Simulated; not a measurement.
# LiH (001) on BaMoO3(001): work function and capacitance, part 2 of 7

How does LiH (001) on BaMoO3(001) act as a gate dielectric or work-function layer?

Plane-wave DFT, PBEsol, built-in PAW (the session's first sound run).

So far, work function, upper face (eV): step 2 (the bare metal) 3.39.

## Step 3: Film on the metal, relaxed, 19 atoms, units 1

System of this step: 1 unit of LiH (001) on BaMoO3(001). The cell holds 19 atoms: 3 Ba, 9 O, 3 Mo, 2 Li and 2 H. Cell: a = 4.080 Å, b = 4.080 Å, c = 30.982 Å, α = 90.0°, β = 90.0°, γ = 90.0°. Regions: metal, 15 atoms (3 Ba, 9 O and 3 Mo); film, 4 atoms (2 Li and 2 H). Vacuum lies along c.

The structure is relaxed first, because levels and dipoles at a surface follow the positions of the outer atoms.

input.yaml

```yaml
crystal:
  lattice:
    - [4.0800000039, 0.0, 0.0]
    - [0.0, 4.0800000039, 0.0]
    - [0.0, 0.0, 30.9817063374]
  atoms:
    - { symbol: Ba, position: [0.0, 0.0, 0.2904940064] }
    - { symbol: O, position: [0.5, 0.5, 0.2904940064] }
    - { symbol: Mo, position: [0.5, 0.5, 0.3551818982] }
    - { symbol: O, position: [0.0, 0.5, 0.3551818982] }
    - { symbol: O, position: [0.5, 0.0, 0.3551818982] }
    - { symbol: Ba, position: [0.0, 0.0, 0.41986979] }
    - { symbol: O, position: [0.5, 0.5, 0.41986979] }
    - { symbol: Mo, position: [0.5, 0.5, 0.4845576818] }
    - { symbol: O, position: [0.0, 0.5, 0.4845576818] }
    - { symbol: O, position: [0.5, 0.0, 0.4845576818] }
    - { symbol: Ba, position: [0.0, 0.0, 0.5492455736] }
    - { symbol: O, position: [0.5, 0.5, 0.5492455736] }
    - { symbol: Mo, position: [0.5, 0.5, 0.6139334655] }
    - { symbol: O, position: [0.0, 0.5, 0.6139334655] }
    - { symbol: O, position: [0.5, 0.0, 0.6139334655] }
    - { symbol: Li, position: [0.0, 0.0, 0.7095059936] }
    - { symbol: Li, position: [0.5, 0.5, 0.7095059936] }
    - { symbol: H, position: [0.0, 0.5, 0.7095059936] }
    - { symbol: H, position: [0.5, 0.0, 0.7095059936] }
kpoints:
  mp_grid: { grid: [8, 8, 1] }
hamiltonian:
  xc: pbesol
scf:
  occupations: { method: fermi_dirac, width: 0.1 }
  convergence: { dr2_threshold: 1.0e-09 }
efield:
  axis: 3
  dipole_correction: true
  ramp_position: 0.97
  ramp_width: 0.06
relax:
  f_tol: 0.005
  max_steps: 90
  constraints: [{ sites: [0, 1, 2, 3, 4, 5, 6] }]
output:
  write_potential: true
  write_density: true
  volumetric_format: npy
```

On the command line:

```sh
> dft run input.yaml --threads 4 --pin off --max-ram 12288MiB --backend cpu --events-out ev --progress --plain --runs-dir out
```

Numbers of over 12 decimals in the logs are rounded to 6 here.

Log:

```text
[...]
Crystal: 19 atoms, lattice volume = 515.734 Å³
Basis set: ecut = 420 eV, 10095 PW (Γ), exchange–correlation on 60×60×432 points (8 copies of the dense FFT grid, shifted against one another)
Bands: 86, of which v1, the nominal top of the filled ones, is band 67 counted from 1 (66 counted from 0)
Symmetry: 8 space group operations
[...]
k-points: 15 of 64
[...]
SCF iter   1: F=—  HF=-37777.633972 eV  |F-HF|=—  |Δ(HF+E_count)|=         —  Δρ=1.16e-2  dr2=8.92e-1  ethr=1.77e-3  p=-0.119 e·Å  D=-4.18e-2 V/Å  ΔV_dip=1.29 eV  dr2_dipole=6.63e-2  V_vac-E_F(+/−)=2.84/1.55 eV  ⟨swp⟩=12.3  Hψ=7026  notcnv=0  defer=9
[...]
SCF iter  13: F=-37777.499125 eV  HF=-37777.499125 eV  |F-HF|=4.37e-10  |Δ(HF+E_count)|=   2.84e-9  Δρ=3.48e-7  dr2=6.92e-10  ethr=1.00e-12  p=-0.161 e·Å  D=-5.65e-2 V/Å  ΔV_dip=1.75 eV  dr2_dipole=3.68e-12  V_vac-E_F(+/−)=3.38/1.63 eV  ⟨swp⟩=6.7  Hψ=8864  notcnv=0
[...]
SCF 1 converged in 13 iterations: F = -37777.499125 eV  dr2 = 6.92e-10
[...]
relax step   1: F+E_penalty+E_count = -37777.49912503 eV  Δ(F+E_penalty+E_count) = +0.000e0 eV  max|allowed force component| = 2.396e0 eV/Å  Δτ_max = 0.0000 Å  (13 SCF iters, accepted)
[...]
SCF iter  12: F=-37777.716412 eV  HF=-37777.716412 eV  |F-HF|=1.82e-10  |Δ(HF+E_count)|=   2.15e-9  Δρ=2.39e-7  dr2=8.10e-10  ethr=1.00e-12  p=-0.157 e·Å  D=-5.52e-2 V/Å  ΔV_dip=1.71 eV  dr2_dipole=1.07e-10  V_vac-E_F(+/−)=3.31/1.60 eV  ⟨swp⟩=7.9  Hψ=7338  notcnv=0
[...]
SCF 2 converged in 12 iterations: F = -37777.716412 eV  dr2 = 8.10e-10
relax step   2: F+E_penalty+E_count = -37777.71641154 eV  Δ(F+E_penalty+E_count) = -2.173e-1 eV  max|allowed force component| = 5.626e-1 eV/Å  Δτ_max = 0.1950 Å  (12 SCF iters, accepted)
[...]
SCF iter  12: F=-37777.806518 eV  HF=-37777.806518 eV  |F-HF|=1.46e-11  |Δ(HF+E_count)|=   1.04e-9  Δρ=1.76e-7  dr2=5.13e-10  ethr=1.00e-12  p=-0.158 e·Å  D=-5.55e-2 V/Å  ΔV_dip=1.72 eV  dr2_dipole=1.35e-11  V_vac-E_F(+/−)=3.32/1.60 eV  ⟨swp⟩=8.1  Hψ=7840  notcnv=0
[...]
SCF 3 converged in 12 iterations: F = -37777.806518 eV  dr2 = 5.13e-10
relax step   3: F+E_penalty+E_count = -37777.80651769 eV  Δ(F+E_penalty+E_count) = -9.011e-2 eV  max|allowed force component| = 2.209e-1 eV/Å  Δτ_max = 0.1939 Å  (12 SCF iters, accepted)
[...]
relax step   4: F+E_penalty+E_count = -37777.80789455 eV  Δ(F+E_penalty+E_count) = -1.377e-3 eV  max|allowed force component| = 1.111e-1 eV/Å  Δτ_max = 0.0375 Å  (9 SCF iters, accepted)
[...]
relax step   5: F+E_penalty+E_count = -37777.80861132 eV  Δ(F+E_penalty+E_count) = -7.168e-4 eV  max|allowed force component| = 5.415e-2 eV/Å  Δτ_max = 0.0628 Å  (10 SCF iters, accepted)
[...]
relax step   6: F+E_penalty+E_count = -37777.80868796 eV  Δ(F+E_penalty+E_count) = -7.663e-5 eV  max|allowed force component| = 2.416e-2 eV/Å  Δτ_max = 0.0109 Å  (8 SCF iters, accepted)
[...]
relax step   7: F+E_penalty+E_count = -37777.80872350 eV  Δ(F+E_penalty+E_count) = -3.554e-5 eV  max|allowed force component| = 1.071e-2 eV/Å  Δτ_max = 0.0074 Å  (7 SCF iters, accepted)
SCF iter   1: F=—  HF=-37777.807890 eV  |F-HF|=—  |Δ(HF+E_count)|=         —  Δρ=9.10e-5  dr2=1.28e-4  ethr=1.53e-6  p=-0.155 e·Å  D=-5.45e-2 V/Å  ΔV_dip=1.69 eV  dr2_dipole=1.15e-5  V_vac-E_F(+/−)=3.29/1.60 eV  ⟨swp⟩=2.1  Hψ=1777  notcnv=0  defer=31
[...]
SCF iter   6: F=-37777.808729 eV  HF=-37777.808729 eV  |F-HF|=6.84e-10  |Δ(HF+E_count)|=   1.97e-9  Δρ=2.68e-7  dr2=8.24e-10  ethr=1.00e-12  p=-0.156 e·Å  D=-5.46e-2 V/Å  ΔV_dip=1.69 eV  dr2_dipole=4.91e-10  V_vac-E_F(+/−)=3.29/1.60 eV  ⟨swp⟩=8.0  Hψ=8425  notcnv=0
[...]
SCF 8 converged in 6 iterations: F = -37777.808729 eV  dr2 = 8.24e-10
relax step   8: F+E_penalty+E_count = -37777.80872858 eV  Δ(F+E_penalty+E_count) = -5.084e-6 eV  max|allowed force component| = 4.313e-3 eV/Å  Δτ_max = 0.0048 Å  (6 SCF iters, accepted)
NSCF: frozen V_eff on 15 k-points
[...]
SCF converged after 6 iterations
Free energy (F): -37777.808729 eV
[...]
Internal energy: -37777.621831 eV  (E = F + TS)
E sigma→0 (E₀):  -37777.715280 eV
Entropy (-TS):   -0.186897 eV (-9.837 meV/atom)
Fermi energy:    4.172896 eV
Dipole field:    D = -0.054634 V/Å  (p = -0.155715 e·Å, saw-weighted, corrected)
Work function:   Φ+ = 3.2920 eV   Φ− = 1.5989 eV
[...]
--- Forces (eV/Å), atoms counted from 1 ---
  atom   1  Ba     0.00000000     0.00000000     0.80012227
  atom   2  O     -0.00000000     0.00000000    -0.02317146
  atom   3  Mo     0.00000000     0.00000000    -0.35646980
  atom   4  O      0.00000000     0.00000000    -0.21098467
  atom   5  O      0.00000000     0.00000000    -0.21098467
  atom   6  Ba     0.00000000     0.00000000     0.03105400
  atom   7  O     -0.00000000     0.00000000    -0.03017657
  atom   8  Mo    -0.00000000     0.00000000     0.00431288
  atom   9  O      0.00000000     0.00000000    -0.00091546
  atom  10  O      0.00000000     0.00000000    -0.00091546
  atom  11  Ba     0.00000000     0.00000000     0.00040810
  atom  12  O      0.00000000     0.00000000    -0.00189628
  atom  13  Mo     0.00000000     0.00000000     0.00019427
  atom  14  O     -0.00000000     0.00000000    -0.00016685
  atom  15  O      0.00000000     0.00000000    -0.00016685
  atom  16  Li     0.00000000     0.00000000    -0.00007475
  atom  17  Li    -0.00000000     0.00000000     0.00024830
  atom  18  H      0.00000000     0.00000000    -0.00015405
  atom  19  H      0.00000000     0.00000000    -0.00015405
  max |Σ_I F_I| component: 1.09e-4 eV/Å
--- Band table (eV; the first three rows and the last of 15) ---
  k-point 0: bands = [... 63 lower, 2.3170, 2.4166, 2.7275, 2.7275, 2.7336, 3.7751, 3.7751, 4.1218, ... 15 higher]
  k-point 1: bands = [... 63 lower, 2.7067, 2.7764, 2.8406, 3.0252, 3.1794, 3.7502, 3.7861, 3.8871, ... 15 higher]
  k-point 2: bands = [... 63 lower, 2.7598, 3.0237, 3.6218, 3.6506, 3.7446, 3.8379, 4.0246, 4.2428, ... 15 higher]
  k-point 14: bands = [... 63 lower, 1.6886, 4.9004, 4.9004, 5.1001, 5.3247, 5.3247, 5.4836, 5.6505, ... 15 higher]
--- Relaxed structure (8 steps of the walk, 8 accepted, 0 SCFs on fresh bases) ---
  F+E_penalty+E_count = -37777.80872858 eV   max|allowed force component| = 4.313e-3 eV/Å
  atoms:
    - { symbol: Ba, position: [0.0, 0.0, 0.290494] }
    - { symbol: O, position: [0.5, 0.5, 0.290494] }
    - { symbol: Mo, position: [0.5, 0.5, 0.355182] }
    - { symbol: O, position: [0.0, 0.5, 0.355182] }
    - { symbol: O, position: [0.5, 0.0, 0.355182] }
    - { symbol: Ba, position: [0.0, 0.0, 0.419870] }
    - { symbol: O, position: [0.5, 0.5, 0.419870] }
    - { symbol: Mo, position: [0.5, 0.5, 0.482806] }
    - { symbol: O, position: [0, 0.5, 0.483105] }
    - { symbol: O, position: [0.5, 0.0, 0.483105] }
    - { symbol: Ba, position: [0, 0.0, 0.550038] }
    - { symbol: O, position: [0.5, 0.5, 0.546604] }
    - { symbol: Mo, position: [0.5, 0.5, 0.608350] }
    - { symbol: O, position: [0, 0.5, 0.610355] }
    - { symbol: O, position: [0.5, 0.0, 0.610355] }
    - { symbol: Li, position: [0, 0.0, 0.701593] }
    - { symbol: Li, position: [0.5, 0.5, 0.720503] }
    - { symbol: H, position: [0, 0.5, 0.712077] }
    - { symbol: H, position: [0.5, 0.0, 0.712077] }
```

It took 2.9 min on 4 threads of Arm Neoverse V1, shared host; peak memory 1.5 GiB.

Relaxation path:

```csv
step,energy less that of the first step (eV),largest force component (eV/Å)
1,0.0000,2.3961
2,-0.2173,0.5626
3,-0.3074,0.2209
4,-0.3088,0.1111
5,-0.3095,0.0541
6,-0.3096,0.0242
7,-0.3096,0.0107
8,-0.3096,0.0043
```

Forces are held to the 8 operations that the run works with; a distortion that breaks them can't arise in this run.

The atoms that moved most (Å):

```csv
atom,dx,dy,dz,length
Li17,0.000,0.000,0.341,0.341
Li16,0.000,0.000,-0.245,0.245
Mo13,0.000,0.000,-0.173,0.173
O14,0.000,0.000,-0.111,0.111
O15,0.000,0.000,-0.111,0.111
O12,0.000,0.000,-0.082,0.082
H18,0.000,0.000,0.080,0.080
H19,0.000,0.000,0.080,0.080
```

Numbers from this step:

```yaml
energy_at_zero_smearing: -37777.7153 eV
work_function_upper_face: 3.292 eV
work_function_lower_face: 1.599 eV
dipole_along_the_normal: -0.1557 e·Å
step_between_the_vacuum_levels: 1.693 eV
```

Running mean over 4.008 and then 2.04 Å of the planar mean; the ramp of the sawtooth is left out. Electron's electrostatic potential energy less the Fermi level against z:

z (Å), electron's electrostatic potential energy less the Fermi level (eV) and a bar from the least value:
```
        4       1.51 #########################
        5       1.36 #########################
        6       0.70 #######################
        7      -1.18 ###################
        8      -3.44 #############
        9      -5.98 ######
       10      -7.99 #
       11      -8.41 
       12      -8.46 
       13      -8.49 
       14      -8.39 
       15      -8.31 
       16      -8.42 
       17      -8.39 
       18      -7.53 ##
       19      -5.48 ########
       20      -3.49 #############
       21      -1.30 ##################
       22       0.59 #######################
       23       1.19 #########################
       24       2.09 ###########################
       25       3.00 #############################
       26       3.27 ##############################
       27       3.29 ##############################
```

The relaxation took 8 steps and lowered the energy by 0.31 eV; the largest force on the free atoms ends at 0.0043 eV/Å.

The work function is now 3.29 eV, -0.10 eV from the bare metal.

## Step 4: Atoms held, 19 atoms, units 1, field 0.1 V/Å

A sawtooth potential applies the field, turning back in the middle of the vacuum. With the dipole correction the typed value is the field outside the slab. The induced dipole is small, so the SCF threshold is tight.

input.yaml

```yaml
crystal:
  lattice:
    - [4.0800000039, 0.0, 0.0]
    - [0.0, 4.0800000039, 0.0]
    - [0.0, 0.0, 30.9817063374]
  atoms:
    - { symbol: Ba, position: [0.0, 0.0, 0.2904940064] }
    - { symbol: O, position: [0.5, 0.5, 0.2904940064] }
    - { symbol: Mo, position: [0.5, 0.5, 0.3551818982] }
    - { symbol: O, position: [0.0, 0.5, 0.3551818982] }
    - { symbol: O, position: [0.5, 0.0, 0.3551818982] }
    - { symbol: Ba, position: [0.0, 0.0, 0.41986979] }
    - { symbol: O, position: [0.5, 0.5, 0.41986979] }
    - { symbol: Mo, position: [0.5, 0.5, 0.4828063608] }
    - { symbol: O, position: [0.0, 0.5, 0.48310519] }
    - { symbol: O, position: [0.5, 0.0, 0.48310519] }
    - { symbol: Ba, position: [0.0, 0.0, 0.5500382436] }
    - { symbol: O, position: [0.5, 0.5, 0.5466035379] }
    - { symbol: Mo, position: [0.5, 0.5, 0.6083504914] }
    - { symbol: O, position: [0.0, 0.5, 0.6103545544] }
    - { symbol: O, position: [0.5, 0.0, 0.6103545544] }
    - { symbol: Li, position: [0.0, 0.0, 0.7015929954] }
    - { symbol: Li, position: [0.5, 0.5, 0.7205031791] }
    - { symbol: H, position: [0.0, 0.5, 0.7120773512] }
    - { symbol: H, position: [0.5, 0.0, 0.7120773512] }
kpoints:
  mp_grid: { grid: [8, 8, 1] }
hamiltonian:
  xc: pbesol
scf:
  occupations: { method: fermi_dirac, width: 0.1 }
  convergence: { dr2_threshold: 1.0e-10 }
efield:
  axis: 3
  dipole_correction: true
  ramp_position: 0.97
  ramp_width: 0.06
  amplitude: 0.1
output:
  write_potential: true
  write_density: true
  volumetric_format: npy
```

Log:

```text
[...]
Crystal: 19 atoms, lattice volume = 515.734 Å³
Basis set: ecut = 420 eV, 10095 PW (Γ)
Bands: 86, of which v1, the nominal top of the filled ones, is band 67 counted from 1 (66 counted from 0)
Symmetry: 8 space group operations
[...]
k-points: 15 of 64
[...]
SCF iter   1: F=—  HF=-37800.775284 eV  |F-HF|=—  |Δ(HF+E_count)|=         —  Δρ=1.13e-1  dr2=1.02e2  ethr=3.10e-3  p=0.153 e·Å  D=5.38e-2 V/Å  ΔV_dip=-1.67 eV  dr2_dipole=4.17e0  V_vac-E_F(+/−)=6.35/5.17 eV  ⟨swp⟩=13.1  Hψ=7783  notcnv=0  defer=2
[...]
SCF iter  30: F=-37777.801981 eV  HF=-37777.801981 eV  |F-HF|=5.82e-11  |Δ(HF+E_count)|=   1.51e-9  Δρ=6.94e-8  dr2=7.62e-11  ethr=1.00e-12  p=0.022 e·Å  D=7.81e-3 V/Å  ΔV_dip=-0.24 eV  dr2_dipole=1.48e-11  V_vac-E_F(+/−)=3.96/1.36 eV  ⟨swp⟩=18.1  Hψ=7292  notcnv=0
[...]
SCF 1 converged in 30 iterations: F = -37777.801981 eV  dr2 = 7.62e-11
[...]
SCF converged after 30 iterations
Free energy (F): -37777.801981 eV
[...]
Internal energy: -37777.612554 eV  (E = F + TS)
E sigma→0 (E₀):  -37777.707268 eV
Entropy (-TS):   -0.189427 eV (-9.970 meV/atom)
Fermi energy:    4.063771 eV
Dipole field:    D = 0.007805 V/Å  (p = 0.022244 e·Å, saw-weighted, corrected)
Work function:   not extracted (applied field tilts the vacuum); planar V_es + V_field profile in the machine report
[...]
--- Band table (eV; the first three rows and the last of 15) ---
  k-point 0: bands = [... 63 lower, 2.2088, 2.3084, 2.6209, 2.6209, 2.6251, 3.6691, 3.6691, 4.0239, ... 15 higher]
  k-point 1: bands = [... 63 lower, 2.5994, 2.6688, 2.7326, 2.9186, 3.0712, 3.6737, 3.6801, 3.7914, ... 15 higher]
  k-point 2: bands = [... 63 lower, 2.6529, 2.9579, 3.5141, 3.5427, 3.6382, 3.7314, 3.9167, 4.1371, ... 15 higher]
  k-point 14: bands = [... 63 lower, 1.6228, 4.7930, 4.7930, 5.0045, 5.2180, 5.2180, 5.3762, 5.5429, ... 15 higher]
```

Wall time 82 s (4 threads); peak memory 1.6 GiB.

In the SCF lines HF is the Harris–Foulkes energy and dr2 the Hartree energy of the density residual, in eV; the loop may stop once dr2 is under the threshold and the program's other checks hold. Hψ counts applications of the Hamiltonian.

This step gave:

* energy at zero smearing: -37777.7073 eV
* dipole along the normal: 0.02224 e·Å

The dipole is 0.0222 e·Å.

## Step 5: Single point, 19 atoms, units 1, field -0.1 V/Å

input.yaml: that of step 4 with these lines changed.

```diff
@@ -37,3 +37,3 @@
   ramp_width: 0.06
-  amplitude: 0.1
+  amplitude: -0.1
 output:
```

Log:

```text
[...]
Crystal: 19 atoms, lattice volume = 515.734 Å³
Basis set: ecut = 420 eV, 10095 PW (Γ)
Bands: 86, of which v1, the nominal top of the filled ones, is band 67 counted from 1 (66 counted from 0)
Symmetry: 8 space group operations
[...]
k-points: 15 of 64
[...]
SCF iter   1: F=—  HF=-37800.789047 eV  |F-HF|=—  |Δ(HF+E_count)|=         —  Δρ=1.13e-1  dr2=1.02e2  ethr=3.10e-3  p=-0.153 e·Å  D=-5.38e-2 V/Å  ΔV_dip=1.67 eV  dr2_dipole=4.61e0  V_vac-E_F(+/−)=5.15/6.35 eV  ⟨swp⟩=13.5  Hψ=7709  notcnv=0  defer=1
[...]
SCF iter  32: F=-37777.833202 eV  HF=-37777.833202 eV  |F-HF|=1.46e-11  |Δ(HF+E_count)|=  1.60e-10  Δρ=4.99e-8  dr2=2.18e-11  ethr=1.00e-12  p=-0.334 e·Å  D=-1.17e-1 V/Å  ΔV_dip=3.63 eV  dr2_dipole=1.60e-12  V_vac-E_F(+/−)=2.55/1.78 eV  ⟨swp⟩=19.7  Hψ=6832  notcnv=0
[...]
SCF 1 converged in 32 iterations: F = -37777.833202 eV  dr2 = 2.18e-11
[...]
SCF converged after 32 iterations
Free energy (F): -37777.833202 eV
[...]
Internal energy: -37777.649695 eV  (E = F + TS)
E sigma→0 (E₀):  -37777.741448 eV
Entropy (-TS):   -0.183507 eV (-9.658 meV/atom)
Fermi energy:    4.287713 eV
Dipole field:    D = -0.117193 V/Å  (p = -0.334014 e·Å, saw-weighted, corrected)
Work function:   not extracted (applied field tilts the vacuum); planar V_es + V_field profile in the machine report
[...]
--- Band table (eV; the first three rows and the last of 15) ---
  k-point 0: bands = [... 63 lower, 2.4306, 2.5302, 2.8393, 2.8393, 2.8477, 3.8859, 3.8859, 4.1896, ... 15 higher]
  k-point 1: bands = [... 63 lower, 2.8192, 2.8893, 2.9539, 3.1370, 3.2931, 3.8247, 3.8971, 3.9909, ... 15 higher]
  k-point 2: bands = [... 63 lower, 2.8720, 3.0908, 3.7349, 3.7639, 3.8561, 3.9495, 4.1381, 4.3533, ... 15 higher]
  k-point 14: bands = [... 63 lower, 1.7562, 5.0132, 5.0132, 5.1997, 5.4365, 5.4365, 5.5962, 5.7634, ... 15 higher]
```

It took 87 s on 4 threads; peak memory 1.6 GiB.

This step gave:

```yaml
energy_at_zero_smearing: -37777.7414 eV
dipole_along_the_normal: -0.3340 e·Å
```

The dipole is -0.334 e·Å.

(Continued in part 3 of 7.)

[Logs are printed without paths, hosts, clocks, repeated set-up lines and the standing remarks that a program may print on its own settings, such as how far it seeks lower states.]

[Hosts, paths, dates, database ids (printed as entryN), source tags and the programs' standing remarks are cut or masked in the printed files.]

[Maps of the electrostatic potential energy from the program leave out the sawtooth potential of an applied field or a dipole correction, so their vacuum need not be flat; planar profiles and work functions include it.]
